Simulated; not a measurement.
# 2H-TaSSe monolayer: dipole of the cell against applied field, fitted and tested on a withheld row

System: 2H-TaSSe monolayer, 1 Se, 1 Ta and 1 S in the cell. Cell as run: a = 3.375, b = 3.375, c = 21.242 Å, angles 90.0, 90.0, 120.0°, 3 atoms. From the study “2H-TaSSe monolayer in a perpendicular field”.

Method: plane-wave DFT, PBE-D3(BJ), built-in PAW; response to a field along the normal, atoms held. The program's warnings: xc potential rough in thin density. There is no gap over 0.03 eV, with or without the field. The first relaxation ran with spin and lost its moment, and the later runs have none; other magnetic states were not tried.

Results; the value marked ? is withheld:

```csv
applied field (V/Å),dipole of the cell (e·Å)
-0.2,-0.0721
-0.1,-0.0430
0,-0.0140
0.1,0.0151
0.2,?
0.35,0.0878
```

Q: Choose a law, fit it, and give the withheld dipole of the cell (applied field = 0.2 V/Å).

**Law.** In a weak field the induced dipole is proportional to the field, so the points should lie on a straight line whose intercept is the permanent dipole. In symbols, p = c0 + c1 F, with dipole of the cell in e·Å.

**Fit.** Least squares on 5 rows: the means are 0.03 for F and -0.00524 for the value; the sums about the means are Sxx = 0.178 and Sxy = 0.051746. So c1 = Sxy/Sxx = 0.290708 and c0 = -0.00524 − c1 × 0.03 = -0.013961.

```csv
applied field (V/Å),computed,fit,computed − fit
-0.2,-0.0721,-0.07210,0.00000
-0.1,-0.0430,-0.04303,0.00003
0,-0.0140,-0.01396,-0.00004
0.1,0.0151,0.01511,-0.00001
0.35,0.0878,0.08779,0.00001
```

The slope, 0.291 e Å²/V, is the response of the cell; times 14.40 eV Å it is a polarisability volume α of 4.19 Å³. Over the cell's area of 9.862 Å², 4πα/A = 5.33 Å, which in a slab model is d (1 − 1/ε).

**Prediction.** At applied field = 0.2 V/Å the law predicts 0.04418 e·Å. The computed value is 0.0441 e·Å, 0.00008 below the prediction (0.2 % of it). The row lies between fitted rows, so this is an interpolation. The miss is 3.4 times the rms residual of the fit, 0.00002.

Wall times in the study that this comes from, which may hold more runs than are used here (PBE-D3(BJ), TaSeS, 3 atoms, k-mesh 18×18×1, cutoff 420 eV), all on 4 threads of Intel Xeon Platinum 8375C at 2.90GHz (Ice Lake), shared host:

| run | runs | wall time |
| --- | --- | --- |
| SCF, bands and DOS | 2 | 12 to 13 s each |
| SCF and bands | 4 | 5.6 to 5.7 s each |

[Logs are printed without paths, hosts, clocks, repeated set-up lines and the standing remarks that a program may print on its own settings, such as how far it seeks lower states.]

[Hosts, paths, dates, database ids (printed as entryN), source tags and the programs' standing remarks are cut or masked in the printed files.]

[Maps of the electrostatic potential energy from the program leave out the sawtooth potential of an applied field or a dipole correction, so their vacuum need not be flat; planar profiles and work functions include it.]
